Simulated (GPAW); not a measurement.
# Core-hole calculation of the O K edge in TaO2 (P4_2/mnm), part 2 of 3

Aim: the near-edge shape at the O K edge of TaO2 (P4_2/mnm), and what the core hole does to it.

GPAW 26.7.0; X-ray absorption from dipole matrix elements to empty bands, plane-wave PAW LDA.

So far. Step 2 (The field without a hole): The mesh shows no gap, so the system is treated as a metal and the core electron is put at the Fermi level (neutral cell). Step 3 (Spectrum without a core hole, O atom 3): Main maxima below 24 eV (height): 2.1 eV (1.52), 5.7 eV (1.54), 7.8 eV (1.76), 11.3 eV (1.54) and 20.4 eV (0.67). A K edge sees empty p states; the first features are O p mixed into the empty d states of the Ta neighbours, and the broad ones above probably into the cations' higher empty bands.

**5. Spectrum with XCH, O atom 3**

The holes are 7.1 Å apart. In GPAW the data set carries the hole's charge, so charge=0 means a charged cell and charge=-1 a neutral one. The excited electron is kept in the cell, where it fills the lowest empty states and screens the hole. After the field has converged, empty bands are computed with the density fixed and the dipole matrix elements are summed.

The input, xas.py:

```python
import numpy as np
from ase import Atoms
from ase.parallel import parprint, paropen
from gpaw import GPAW, PW, FermiDirac, Mixer, MixerDif, setup_paths
from gpaw.test import gen
setup_paths.insert(0, '.')
gen('O', name='fch1s', xcname='LDA', corehole=(1, 0, 1), write_xml=True)
from gpaw.mpi import world
world.barrier()

atoms = Atoms('Ta8O16',
    cell=[[-5.007146, 5.007146, 0],
     [-5.007146, -5.007146, 0],
     [5.007146, 0, 5.752202]],
    scaled_positions=[[0, 0.5, 0],
     [0.5, 0, 0],
     [0.25, 0.75, 0.5],
     [0.75, 0.25, 0.5],
     [0.125, 0.125, 0.25],
     [0.625, 0.625, 0.25],
     [0.375, 0.375, 0.75],
     [0.875, 0.875, 0.75],
     [0, 0.214724, 0],
     [0.5, 0.714724, 0],
     [0.25, 0.464724, 0.5],
     [0.75, 0.964724, 0.5],
     [0, 0.785276, 0],
     [0.5, 0.285276, 0],
     [0.25, 0.035276, 0.5],
     [0.75, 0.535276, 0.5],
     [0.339724, 0.625, 0.25],
     [0.839724, 0.125, 0.25],
     [0.589724, 0.875, 0.75],
     [0.089724, 0.375, 0.75],
     [0.910276, 0.625, 0.25],
     [0.410276, 0.125, 0.25],
     [0.160276, 0.875, 0.75],
     [0.660276, 0.375, 0.75]],
    pbc=True)
atoms.calc = calc = GPAW(legacy_gpaw=True, mode=PW(500), xc='LDA', setups={8: 'fch1s'},
    kpts={'size': (4, 4, 4), 'gamma': True}, occupations=FermiDirac(0.1),
    charge=-1, mixer=Mixer(0.1, 5, 50), maxiter=150,
    convergence={'density': 0.0001}, txt='scf.txt')
energy = atoms.get_potential_energy() + calc.get_reference_energy()
ef = calc.get_fermi_level()
out = dict(energy=energy, fermi=ef, forces=atoms.get_forces().tolist())
parprint(f'all-electron energy {energy:.4f} eV, Fermi level {ef:.4f} eV')
ev = np.array([[calc.get_eigenvalues(k, s) for k in range(len(calc.get_ibz_k_points()))] for s in range(calc.get_number_of_spins())])
out['homo'], out['lumo'], out['counts'] = ev[ev < ef].max(), ev[ev > ef].min(), sorted(set((ev < ef).sum((0, 2)).tolist()))
out['filled'] = (ev[:, 0] < ef).sum(1).tolist()

from ase.units import Ha
from gpaw.xas import dipole_matrix_elements
nb = int(calc.get_number_of_electrons() / 2) + 214
top, nb = nb, nb + 8 + nb // 12
nscf = calc.fixed_density(kpts={'size': (6, 6, 6), 'gamma': True}, nbands=nb,
    convergence={'bands': top, 'eigenstates': 1e-5}, maxiter=60, txt='nscf.txt')
cell = atoms.cell.array
ops = [cell.T @ U.T @ np.linalg.inv(cell.T) for U in nscf.wfs.kd.symmetry.op_scc]
E = np.arange(-6, 34, 0.1)
fwhm = np.interp(E, [4, 25], [0.9, 3.5])
Y, X, zero, highest = 0, 0, 1e9, 1e9
for spin in range(nscf.get_number_of_spins()):
    wfs = nscf.wfs
    A = dipole_matrix_elements(wfs.setups[8])
    eps = np.zeros((wfs.kd.nibzkpts, nb))
    d = np.zeros((3, A.shape[1], wfs.kd.nibzkpts, nb), complex)
    for kpt in wfs.kpt_u:
        if kpt.s == spin and 8 in kpt.P_ani:
            eps[kpt.k] = kpt.eps_n * Ha
            d[:, :, kpt.k] = (kpt.weight * wfs.nspins / 2) ** 0.5 * np.inner(A, kpt.P_ani[8])
    world.sum(eps)
    world.sum(d)
    T = np.einsum('amkn,bmkn->abkn', d, d.conj()).real
    T = sum(np.einsum('ai,ijkn,bj->abkn', R, T, R) for R in ops) / len(ops)
    empty = eps > ef
    zero, highest = min(zero, eps[empty].min()), min(highest, eps[:, top - 1].min())
    lines = [(eps, T, empty)] if spin == 0 else lines + [(eps, T, empty)]
for eps, T, empty in lines:
    f = np.einsum('aakn->akn', T).reshape(3, -1)
    x = eps.ravel() - zero
    w = np.interp(x, E, fwhm) / 2.35482
    g = np.exp(-0.5 * ((E[:, None] - x) / w) ** 2) / (w * (2 * np.pi) ** 0.5)
    Y = Y + (f * empty.ravel()) @ g.T
    X = X + (f * ~empty.ravel()) @ g.T
out.update(E=E.round(2).tolist(), xas=Y.tolist(), xes=X.tolist(), zero=zero, valid=highest - zero, nk=len(eps), nb=nb)
for i in range(0, len(E), 10):
    parprint(f'{E[i]:7.2f}', *(f'{v:10.3e}' for v in Y[:, i]))
import json
with paropen('out.json', 'w') as f:
    json.dump(out, f)
```

Command:

```
$ OMP_NUM_THREADS=1 mpirun -n 4 gpaw python xas.py
```

Numbers of over 12 decimals in the logs are rounded to 6 here.

Log:

```text
Input parameters:
  charge: -1
  convergence: {density: 0.0001}
  kpts: {gamma: True,
         size: (4, 4, 4)}
  maxiter: 150
  mixer: {backend: pulay,
          beta: 0.1,
          method: separate,
          nmaxold: 5,
          weight: 50}
  mode: {ecut: 500.0,
         name: pw}
  occupations: {fixmagmom: False,
                name: fermi-dirac,
                width: 0.1}
  setups: {8: fch1s}

Initialize ...

[... PAW data sets ...]

Reference energy: -3423274.419021  # eV

Spin-paired calculation

[... convergence settings ...]
Symmetries present (total): 4
  [... symmetry matrices ...]

64 k-points: 4 x 4 x 4 Monkhorst-Pack grid + [1/8,1/8,1/8]
18 k-points in the irreducible part of the Brillouin zone
       k-points in crystal coordinates                weights
   0:     0.00000000    0.00000000    0.00000000          1/64
   1:     0.00000000    0.00000000    0.25000000          2/64
   2:     0.00000000    0.00000000    0.50000000          1/64
   3:     0.00000000    0.25000000    0.00000000          4/64
   4:     0.00000000    0.25000000    0.50000000          4/64
   5:     0.00000000    0.50000000    0.25000000          2/64
   6:     0.00000000    0.50000000    0.50000000          2/64
   7:     0.25000000    0.00000000    0.00000000          4/64
   8:     0.25000000    0.00000000    0.50000000          4/64
   9:     0.25000000    0.25000000   -0.25000000          4/64
          ...
  17:     0.50000000    0.50000000    0.50000000          2/64

Wave functions: Plane wave expansion
  Cutoff energy: 500.000 eV
  Number of coefficients (min, max): 7289, 7356
  Pulay-stress correction: 0.000000 eV/Ang^3 (de/decut=0.000000)
  Using FFTW library
  Wavefunction extrapolation:
    Improved wavefunction reuse through dual PAW basis

Occupation numbers: Fermi-Dirac:
  width: 0.1000  # eV

Eigensolver
   Davidson(niter=2)

Densities:
  Coarse grid: 40*40*40 grid
  Fine grid: 80*80*80 grid
  Total Charge: 0.000000

Density mixing:
  Method: separate
  Backend: pulay
  Linear mixing parameter: 0.1
  old densities: 5
  Width of damping distribution: 1.1
  Damping of long wavelength oscillations: 50

[... Hamiltonian set-up ...]
Number of atoms: 24
Number of atomic orbitals: 168
Number of bands in calculation: 125
Number of valence electrons: 201
Bands to converge: occupied

... initialized

Initializing position-dependent things.

Density initialized from atomic densities
Creating initial wave functions:
  125 bands from LCAO basis set

                       O
             Ta      Ta  Ta
                O  O        OO
          O         O OO
             Ta   Ta Ta  Ta
                O

          O           O
             O    Ta

Atomic positions and initial magnetic moments

Positions:
   0 Ta    -2.503573   -2.503573    0.000000    ( 0.0000,  0.0000,  0.0000)
   1 Ta    -2.503573    2.503573    0.000000    ( 0.0000,  0.0000,  0.0000)
   2 Ta    -2.503573   -2.503573    2.876101    ( 0.0000,  0.0000,  0.0000)
   3 Ta    -2.503573    2.503573    2.876101    ( 0.0000,  0.0000,  0.0000)
   4 Ta     0.000000    0.000000    1.438050    ( 0.0000,  0.0000,  0.0000)
   5 Ta    -5.007146   -0.000000    1.438050    ( 0.0000,  0.0000,  0.0000)
   6 Ta    -0.000000    0.000000    4.314151    ( 0.0000,  0.0000,  0.0000)
[...]
21 O     -1.428419    1.428419    1.438050    ( 0.0000,  0.0000,  0.0000)
  22 O     -1.428419   -3.578727    4.314151    ( 0.0000,  0.0000,  0.0000)
  23 O     -1.428419    1.428419    4.314151    ( 0.0000,  0.0000,  0.0000)

Unit cell:
           periodic     x           y           z      points  spacing
  1. axis:    yes   -5.007146    5.007146    0.000000    40     0.1508
  2. axis:    yes   -5.007146   -5.007146    0.000000    40     0.1508
  3. axis:    yes    5.007146    0.000000    5.752202    40     0.1438

  Lengths:   7.081174   7.081174   7.626227
  Angles:  117.662636 117.662636  90.000000

Effective grid spacing dv^(1/3) = 0.1652

iter:   1  -285.764166
iter:   2  -268.784555   -0.69  -0.95
iter:   3  -258.546198   -0.39  -1.07
iter:   4  -256.529676   -0.66  -1.28
iter:   5  -256.267948   -1.38  -1.43
iter:   6  -256.026647   -1.70  -1.52
iter:   7  -255.931893   -2.32  -2.01
iter:   8  -255.883430   -2.35  -2.30
iter:   9  -255.873485c  -3.43  -2.59
iter:  10  -255.871580c  -3.88  -2.83
iter:  11  -255.870049c  -4.26  -2.94
iter:  12  -255.869981c  -4.29  -3.09
iter:  13  -255.869699c  -5.13  -3.46
iter:  14  -255.869670c  -6.28  -3.71
iter:  15  -255.869640c  -6.39  -3.82
iter:  16  -255.869634c  -6.51  -4.00
iter:  17  -255.869632c  -6.93  -4.27c
iter:  18  -255.869630c  -7.99c -4.55c

Converged after 18 iterations.

Dipole moment: (0.453366, 0.453366, -0.000000) |e|*Ang

Energy contributions relative to reference atoms: (reference = -3423274.419021)

Kinetic:       +129.617864
Potential:     -168.226195
External:        +0.000000
XC:            -216.012663
Entropy (-ST):   -0.347905
Local:           -1.074683
SIC:             +0.000000
--------------------------
Free energy:   -256.043582
Extrapolated:  -255.869630

Showing only first 2 kpts
 Kpt  Band  Eigenvalues  Occupancy
  0    98      9.17419    0.07793
  0    99      9.22170    0.04919
  0   100      9.27630    0.02879
  0   101      9.36544    0.01191

  1    98      7.87918    1.99988
  1    99      8.01932    1.99952
  1   100      9.14895    0.09920
[...]
Fermi level: 8.85366

No gap
No difference between direct/indirect transitions

Forces in eV/Ang:
  0 Ta   -2.69863   -2.69863    0.00000
  1 Ta    0.14173    0.14173    0.00000
  2 Ta   -0.05904   -0.05904   -0.16909
  3 Ta   -0.05904   -0.05904    0.16909
  4 Ta    1.50027    1.50027    1.56640
  5 Ta   -0.02236   -0.02236    0.17934
  6 Ta   -0.02236   -0.02236   -0.17934
[...]
21 O    -0.22488   -0.04887   -0.18448
 22 O    -0.22488   -0.04887    0.18448
 23 O    -0.09327    0.39410    0.17125
Scalar-relativistic atomic LDA calculation for O (Oxygen, Z=8)
Core hole in 1s state (1s occupation: 1.0)
300 radial gridpoints.
|------------------------------------------------|
|------------------------------------------------|
[... the atom generator's iteration count ...]

Energy contributions:
-------------------------
Kinetic:      +54.046737
XC:            -5.876031
Potential:   -102.458324
-------------------------
Total:        -54.287618

state      eigenvalue         ekin         rmax
-----------------------------------------------
1s^1.0 :   -21.731873    30.611423        0.127
2s^2.0 :    -1.594915     4.066245        0.801
2p^4.0 :    -1.067100     3.825706        0.682
-----------------------------------------------
(units: Bohr and Hartree)

Generating PAW setup
Kinetic energy of the core from tauc = 30.636371
Cutoffs:
rc(s)=1.300
rc(p)=1.130
rc(d)=1.170
rc(vbar)=1.300
rc(comp)=1.260
rc(nct)=1.300

Kinetic energy of the core states: 30.611423
Charge: 1.0
Core electrons: 1.0
Valence electrons: 6.0
Pseudo-core charge: 0.000198
Shape function alpha=6.299
Pseudo-electron charge 5.280306
state    eigenvalue         norm
--------------------------------
2s(2) :    -1.594915     1.065643
*s    :    -0.594915
2p(4) :    -1.067100     0.787205
*p    :    -0.067100
*d    :     0.000000
--------------------------------

Diagonalizing with gridspacing h=0.050

state   all-electron     PAW
-------------------------------
2s:      -1.594915    -1.596334
2p:      -1.067100    -1.073375
*d:                   -0.060686
*f:                   -0.013559
-------------------------------
all-electron energy -3423530.2887 eV, Fermi level 8.8537 eV
[...]
31.00  8.901e-05  8.901e-05  8.904e-05
  32.00  9.711e-05  9.711e-05  9.167e-05
  33.00  9.087e-05  9.087e-05  8.970e-05
```

It took 21 min on 4 MPI ranks of Arm Neoverse V2, shared host; peak memory 1.4 GiB.

The O K spectrum, O atom 3, excited-electron core hole (neutral cell) (energy from the lowest empty level; intensity scaled to a mean of 1 over the first 20 eV; polarised curves are means over the symmetry-equivalent atoms):

```
E (eV)  isotropic  ε ⊥ c  ε ∥ c
  -2.0       0.00   0.00   0.00
  -1.5       0.00   0.00   0.00
  -1.0       0.00   0.00   0.00
  -0.5       0.08   0.09   0.07
   0.0       0.47   0.51   0.39
   0.5       0.89   0.98   0.70
   1.0       1.26   1.44   0.89
   1.5       1.37   1.56   0.97
   2.0       0.94   0.98   0.86
   2.5       0.62   0.59   0.66
   3.0       0.50   0.38   0.74
   3.5       0.75   0.37   1.50
   4.0       1.28   0.63   2.59
   4.5       1.92   1.28   3.20
   5.0       2.24   1.80   3.10
   5.5       1.93   1.88   2.02
   6.0       1.82   2.12   1.22
   6.5       2.01   2.49   1.05
   7.0       1.95   2.44   0.97
   7.5       1.68   2.04   0.95
   8.0       1.36   1.58   0.90
   8.5       1.18   1.35   0.83
   9.0       1.12   1.29   0.79
   9.5       1.10   1.24   0.81
  10.0       1.13   1.21   0.96
  10.5       1.20   1.16   1.26
  11.0       1.21   1.03   1.57
  11.5       1.11   0.84   1.66
  12.0       0.94   0.66   1.50
  12.5       0.78   0.56   1.21
  13.0       0.65   0.52   0.91
  13.5       0.56   0.50   0.67
  14.0       0.48   0.48   0.50
  14.5       0.42   0.43   0.40
  15.0       0.38   0.39   0.35
  15.5       0.35   0.36   0.32
  16.0       0.34   0.35   0.31
  16.5       0.35   0.37   0.31
  17.0       0.38   0.41   0.33
  17.5       0.45   0.48   0.38
  18.0       0.53   0.57   0.47
  18.5       0.63   0.66   0.58
  19.0       0.71   0.72   0.69
  19.5       0.76   0.76   0.77
  20.0       0.78   0.76   0.80
  20.5       0.75   0.74   0.77
  21.0       0.71   0.71   0.70
  21.5       0.65   0.67   0.61
  22.0       0.60   0.64   0.51
  22.5       0.55   0.62   0.42
  23.0       0.52   0.60   0.36
  23.5       0.51   0.59   0.34
  24.0       0.50   0.58   0.34
  24.5       0.51   0.58   0.38
  25.0       0.53   0.58   0.43
  25.5       0.57   0.60   0.52
  26.0       0.63   0.64   0.62
  26.5       0.71   0.70   0.73
  27.0       0.80   0.77   0.85
  27.5       0.89   0.84   0.97
  28.0       0.97   0.91   1.08
  28.5       1.05   0.98   1.18
  29.0       1.12   1.05   1.25
  29.5       1.18   1.13   1.30
  30.0       1.26   1.21   1.34
  30.5       1.33   1.31   1.38
  31.0       1.41   1.41   1.41
  31.5       1.48   1.50   1.44
  32.0       1.51   1.54   1.46
```

Main maxima below 24 eV (height): 1.3 eV (1.41), 5.0 eV (2.24), 6.6 eV (2.03), 10.8 eV (1.22) and 19.9 eV (0.78). 

The total-energy difference is 535.15 eV. One term is added: -8.83 eV, since the hole is spin-paired here and a spin-polarised one costs that much less in the free atom (computed apart). The photon energy is then 526.32 eV. The functional leaves an error in such absolute values: in the free atom LDA prices this hole 4.1 eV below PBE (computed apart), and PBE is itself good to a few eV.

**6. Excitation energy, O atom 3**

With the excited electron kept in the cell the system stays neutral, and the energy difference is an excitation energy by itself. In a small cell that electron takes up a good share of the lowest empty band, or all of one, which shifts the value from the true onset. Here the hole and the electron are spin-polarised, as in the real final state.

Changed against the first core-hole run: core hole from spin-paired to spin-polarised.

The input, scf.py:

```python
import numpy as np
from ase import Atoms
from ase.parallel import parprint, paropen
from gpaw import GPAW, PW, FermiDirac, Mixer, MixerDif, setup_paths
from gpaw.test import gen
setup_paths.insert(0, '.')
gen('O', name='fch1s', xcname='LDA', corehole=(1, 0, 1), write_xml=True)
from gpaw.mpi import world
world.barrier()

atoms = Atoms('Ta8O16',
    cell=[[-5.007146, 5.007146, 0],
     [-5.007146, -5.007146, 0],
     [5.007146, 0, 5.752202]],
    scaled_positions=[[0, 0.5, 0],
     [0.5, 0, 0],
     [0.25, 0.75, 0.5],
     [0.75, 0.25, 0.5],
     [0.125, 0.125, 0.25],
     [0.625, 0.625, 0.25],
     [0.375, 0.375, 0.75],
     [0.875, 0.875, 0.75],
     [0, 0.214724, 0],
     [0.5, 0.714724, 0],
     [0.25, 0.464724, 0.5],
     [0.75, 0.964724, 0.5],
     [0, 0.785276, 0],
     [0.5, 0.285276, 0],
     [0.25, 0.035276, 0.5],
     [0.75, 0.535276, 0.5],
     [0.339724, 0.625, 0.25],
     [0.839724, 0.125, 0.25],
     [0.589724, 0.875, 0.75],
     [0.089724, 0.375, 0.75],
     [0.910276, 0.625, 0.25],
     [0.410276, 0.125, 0.25],
     [0.160276, 0.875, 0.75],
     [0.660276, 0.375, 0.75]],
    magmoms=[0.0, 0.0, 0.0, 0.0, 0.0, 0.0, 0.0, 0.0, 1.0, 0.0, 0.0, 0.0, 0.0, 0.0, 0.0, 0.0, 0.0, 0.0, 0.0, 0.0, 0.0, 0.0, 0.0, 0.0],
    pbc=True)
atoms.calc = calc = GPAW(legacy_gpaw=True, mode=PW(500), xc='LDA', setups={8: 'fch1s'},
    kpts={'size': (4, 4, 4), 'gamma': True}, occupations=FermiDirac(0.1),
    charge=-1, mixer=MixerDif(0.1, 5, 50), maxiter=150,
    convergence={'density': 0.0001}, txt='scf.txt')
energy = atoms.get_potential_energy() + calc.get_reference_energy()
ef = calc.get_fermi_level()
out = dict(energy=energy, fermi=ef, forces=atoms.get_forces().tolist(), magmoms=atoms.get_magnetic_moments().tolist())
parprint(f'all-electron energy {energy:.4f} eV, Fermi level {ef:.4f} eV')
ev = np.array([[calc.get_eigenvalues(k, s) for k in range(len(calc.get_ibz_k_points()))] for s in range(calc.get_number_of_spins())])
out['homo'], out['lumo'], out['counts'] = ev[ev < ef].max(), ev[ev > ef].min(), sorted(set((ev < ef).sum((0, 2)).tolist()))
out['filled'] = (ev[:, 0] < ef).sum(1).tolist()
import json
with paropen('out.json', 'w') as f:
    json.dump(out, f)
```

Command:

```
$ OMP_NUM_THREADS=1 mpirun -n 4 gpaw python scf.py
```

Log:

```text
Input parameters:
  charge: -1
  convergence: {density: 0.0001}
  kpts: {gamma: True,
         size: (4, 4, 4)}
  maxiter: 150
  mixer: {backend: pulay,
          beta: 0.1,
          method: difference,
          nmaxold: 5,
          weight: 50}
  mode: {ecut: 500.0,
         name: pw}
  occupations: {fixmagmom: False,
                name: fermi-dirac,
                width: 0.1}
  setups: {8: fch1s}

Initialize ...
[...]
2s(2) :    -1.594915     1.065643
*s    :    -0.594915
2p(4) :    -1.067100     0.787205
*p    :    -0.067100
*d    :     0.000000
--------------------------------

Diagonalizing with gridspacing h=0.050

state   all-electron     PAW
-------------------------------
2s:      -1.594915    -1.596334
2p:      -1.067100    -1.073375
*d:                   -0.060686
*f:                   -0.013559
-------------------------------
all-electron energy -3423539.2255 eV, Fermi level 8.8547 eV
[key lines of the parts left out:]
Converged after 18 iterations.
Dipole moment: (0.454389, 0.454389, -0.000000) |e|*Ang
Free energy:   -264.980440
Fermi level: 8.85471
```

Elapsed: 6.3 min, on 4 MPI ranks; peak memory 0.89 GiB; 25 min of CPU time.

The total-energy difference is 526.22 eV.

[end of part 2 of 3]

[Banner, clock and machine lines of the logs are left out without a mark of their own.]

[Logs are printed without paths, hosts, clocks, repeated set-up lines and the standing remarks that a program may print on its own settings, such as how far it seeks lower states.]

[Hosts, paths, dates, database ids (printed as entryN), source tags and the programs' standing remarks are cut or masked in the printed files.]

[Lists of maxima count a maximum above −3 eV only where it reaches 4 % of the highest in the window and stands out from its surroundings by 2 % of it (1.5 % where it reaches 55 %); shoulders and weaker maxima are passed over, and of the rest the first, up to two pre-edge ones and the few strongest are named.]
